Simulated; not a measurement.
# Which site? a vacancy of C in C(110) slab, H on the bottom face (90 atoms), part 3 of 3

Aim: make a vacancy of C at several sites of C(110) slab, H on the bottom face (90 atoms), relax each, and compare their energies.

Kohn-Sham DFT, PBE+D3(BJ), PAW (set soft_2), plane waves.

The cell: 60 C and 30 H. The main run has no spin polarisation. The Brillouin zone is sampled at Γ only, in a cell whose shortest periodic width is 11 Å. 79 of the 90 atoms are held fixed where they were built.

So far. Step 8 (Vacancy of C, site C16): The relaxation converged after 5 steps, 0.145 eV below its start, with a largest force component of 0.0093 eV/Å on the free atoms.

### 9. Vacancy of C, site C48

The site has 3 bonded neighbours (C3) at 1.45 Å on average, in the slab. 

Input file input.yaml:

```yaml
crystal:
  lattice:
    - [12.61125, 0.0, 0.0]
    - [0.0, 10.701, 0.0]
    - [0.0, 0.0, 14.15111]
  atoms:
    [... atom lines 1 to 44 left out ...]
    - { symbol: C, position: [0.30021, 0.83452, 0.48825] }
    - { symbol: C, position: [0.39938, 0.74933, 0.48813] }
    - { symbol: C, position: [0.39885, 0.66805, 0.5745] }
    - { symbol: C, position: [0.70075, 0.50062, 0.48569] }
    - { symbol: C, position: [0.80254, 0.42036, 0.48529] }
    - { symbol: C, position: [0.79735, 0.33323, 0.57499] }
    - { symbol: C, position: [0.70066, 0.60186, 0.56385] }
    [... atom lines 52 to 89 left out ...]
kpoints:
  mp_grid: { grid: [1, 1, 1] }
hamiltonian:
  xc: pbe
  dispersion: d3bj
scf:
  occupations: { method: fermi_dirac, width: 0.025 }
output:
  forces: true
  eigenvalues: true
relax:
  f_tol: 0.05
  max_steps: 90
  constraints:
    - { sites: [0, 1, 2, 3, 4, 5, 6, 7, 8, 9, 11, 12, 13, 16, 17, 18, 19, 20, 21, 24, 25, 26, 28, 29, 31, 32, 33, 34, 36, 37, 38, 39, 40, 41, 43, 44, 45, 46, 47, 48, 49, 51, 52, 53, 54, 55, 56, 57, 58, 59, 60, 61, 62, 63, 64, 65, 66, 67, 68, 69, 70, 71, 72, 73, 74, 75, 76, 77, 78, 79, 80, 81, 82, 83, 84, 85, 86, 87, 88], fix: xyz }
```

Command:

```console
> dft run input.yaml --threads 4 --pin off --max-ram 8192MiB --backend cpu --events-out ev --progress --plain --runs-dir out
```

Numbers of over 12 decimals in the logs are rounded to 6 here.

The program printed:

```text
[...]
Crystal: 89 atoms, lattice volume = 1909.735 Å³
Basis set: ecut = 420 eV, 37391 PW (Γ), exchange–correlation on 180×144×192 points (8 copies of the dense FFT grid, shifted against one another)
Bands: 222, of which v1, the nominal top of the filled ones, is band 133 counted from 1 (132 counted from 0)
Symmetry: 1 space group operations
[...]
k-points: 1
[...]
SCF iter   1: F=—  HF=-15233.910175 eV  |F-HF|=—  |Δ(HF+E_count)|=         —  Δρ=1.46e-2  dr2=1.13e1  ethr=1.77e-3  ⟨swp⟩=9.0  Hψ=1275  notcnv=0  defer=33
[...]
SCF iter   7: F=—  HF=-15231.944560 eV  |F-HF|=—  |Δ(HF+E_count)|=   1.17e-4  Δρ=5.79e-5  dr2=6.99e-5  ethr=2.20e-7  ⟨swp⟩=2.0  Hψ=248  notcnv=0  defer=78
SCF iter   8: F=-15231.944628 eV  HF=-15231.944616 eV  |F-HF|=1.19e-5  |Δ(HF+E_count)|=   5.60e-5  Δρ=2.22e-5  dr2=9.67e-6  ethr=2.35e-8  ⟨swp⟩=23.0  Hψ=1963  notcnv=0
SCF 1 converged in 8 iterations: F = -15231.944628 eV  dr2 = 9.67e-6
[...]
relax step   1: F+E_penalty+E_count = -15231.94462793 eV  Δ(F+E_penalty+E_count) = +0.000e0 eV  max|allowed force component| = 1.807e0 eV/Å  Δτ_max = 0.0000 Å  (8 SCF iters, dr2 threshold 6.25e-5 eV, accepted)
[...]
relax step   2: F+E_penalty+E_count = -15232.06258794 eV  Δ(F+E_penalty+E_count) = -1.180e-1 eV  max|allowed force component| = 1.158e0 eV/Å  Δτ_max = 0.0659 Å  (8 SCF iters, dr2 threshold 1.00e-4 eV, accepted)
[...]
relax step   3: F+E_penalty+E_count = -15232.11650159 eV  Δ(F+E_penalty+E_count) = -5.391e-2 eV  max|allowed force component| = 2.448e-1 eV/Å  Δτ_max = 0.0621 Å  (8 SCF iters, dr2 threshold 8.39e-5 eV, accepted)
relax step   4: F+E_penalty+E_count = -15232.11784917 eV  Δ(F+E_penalty+E_count) = -1.348e-3 eV  max|allowed force component| = 8.629e-2 eV/Å  Δτ_max = 0.0189 Å  (8 SCF iters, dr2 threshold 3.75e-6 eV, accepted)
[...]
relax step   5: F+E_penalty+E_count = -15232.11807309 eV  Δ(F+E_penalty+E_count) = -2.239e-4 eV  max|allowed force component| = 2.044e-3 eV/Å  Δτ_max = 0.0049 Å  (9 SCF iters, accepted)
SCF converged after 9 iterations
Free energy (F): -15232.118073 eV
[...]
Internal energy: -15232.117243 eV  (E = F + TS)
E sigma→0 (E₀):  -15232.117658 eV
Entropy (-TS):   -0.000830 eV (-0.009 meV/atom)
Fermi energy:    -0.796748 eV
[...]
Σ components = -15232.118073   (vs F -15232.118073, Δ=0.00e0)
--- Forces (eV/Å), atoms counted from 1 ---
  atom   1  C     -0.68823697    -1.72693016     2.15336028
  atom   2  C      1.00068567     2.87216573     2.45103277
  atom   3  C     -0.19349655    -1.25211222    -1.85120302
  atom   4  C     -0.52929162     1.73865500    -2.56735311
[...]
atom  89  H     -0.11220949    -0.31607121    -0.66532984
  max |Σ_I F_I| component: 7.11e-5 eV/Å
--- Band table (eV) ---
[...]
--- Relaxed structure (5 steps of the walk, 5 accepted, 0 SCFs on fresh bases) ---
  F+E_penalty+E_count = -15232.11807309 eV   max|allowed force component| = 2.044e-3 eV/Å
  atoms:
    - { symbol: C, position: [0.900470, 0.16544, 0.486530] }
    - { symbol: C, position: [0.99961, 0.08516, 0.48665] }
    - { symbol: C, position: [0.00217, 0.99974, 0.57556] }
    - { symbol: C, position: [0.89902, 0.25417, 0.576130] }
[...]
- { symbol: H, position: [0.80204, 0.69144, 0.42293] }
```

Wall time 56 s (4 threads of Arm Neoverse V2, shared host); peak memory 1.6 GiB.

The relaxation converged after 5 steps, 0.173 eV below its start, with a largest force component of 0.0020 eV/Å on the free atoms.

The surroundings of the place of the removed atom, after relaxation: 12 atoms, nearest first, with positions taken from that point. Atoms keep their numbers of the cell before the removal, where the removed atom was number 48.

```
atom      x      y      z  distance (Å)  bonds     Fx     Fy  Fz (eV/Å)
  C7  -1.20   0.78   0.17          1.44      2  -1.87  -0.91      -2.06
 C15   1.36   0.54  -0.06          1.46      2   0.00   0.00       0.00
 C45   0.03  -1.01  -1.08          1.48      3   0.59  -0.93      -1.08
 H83   0.05  -0.39  -1.96          2.00      1   0.00   0.42      -0.62
 C14   1.30   1.60  -1.07          2.32      4  -1.65   2.59      -0.11
  C6  -1.24   1.70  -1.08          2.37      4   2.01  -0.79      -0.68
 C36  -2.42   0.04  -0.01          2.42      3   0.00   0.00       0.00
 C56   2.52  -0.13   0.16          2.53      3  -0.26   2.07      -1.81
 C34  -1.24  -1.91  -1.13          2.54      4   0.87   3.17       4.39
 C46   1.28  -1.92  -1.08          2.55      4  -0.09   4.71       2.87
 H64  -1.22   1.03  -2.01          2.56      1  -0.14   0.65       0.53
 H68   1.27   1.02  -2.01          2.59      1   0.17   0.29      -0.31
```

The column of bonds counts only the pairs C-C within 1.85 Å, C-H within 1.34 Å; other neighbours, such as metal atoms beside each other in a compound, aren't counted, and periodic images can show an atom twice.

Atoms held fixed keep their forces.

The largest move is 0.11 Å, by C15.

### 10. The sites compared

All these cells hold the same atoms, so their energies can be compared with no chemical potential.

```csv
site,neighbours,mean distance (Å),atoms within 6 Å,energy over the best site (eV),before relaxation (eV),gain on relaxing (eV)
C48,C3,1.45,68,0.00,0.00,0.17
C31,C3,1.44,68,0.09,0.17,0.26
C24,C3,1.49,68,0.21,0.10,0.06
C43,C3,1.46,68,0.23,0.19,0.14
C16,C3,1.47,68,0.24,0.21,0.15
```

Neighbours are those of the relaxed host within 1.85 Å (C-C), 1.34 Å (C-H); other pairs aren't counted.

### 11. Outcome

The cheapest site is C48 (3 neighbours, C3); the dearest, C16 (3 neighbours, C3), costs 0.24 eV more. Sites with the same first shell differ by up to 0.24 eV, from their geometry, farther neighbours or the strain of the held atoms. Relaxation gains 0.061 to 0.26 eV and leaves the best site the same.

Caveats: Defects are neutral and interact with their images. The defect cells ran without spin polarisation, so cut bonds can't carry moments. Held atoms near a site can't respond, which biases energies and gains. Only 5 of the 60 C sites were tried; unless symmetry makes the others alike to these, a cheaper one may exist. The slab bears a dipole and has periodic images along its normal, so a spurious field crosses the vacuum. 79 atoms were held in place, and force statistics include the forces on them.

The DFT runs together took 6.1 min of wall time.

[Logs are printed without paths, hosts, clocks, repeated set-up lines and the standing remarks that a program may print on its own settings, such as how far it seeks lower states.]

[Hosts, paths, dates, database ids (printed as entryN), source tags and the programs' standing remarks are cut or masked in the printed files.]
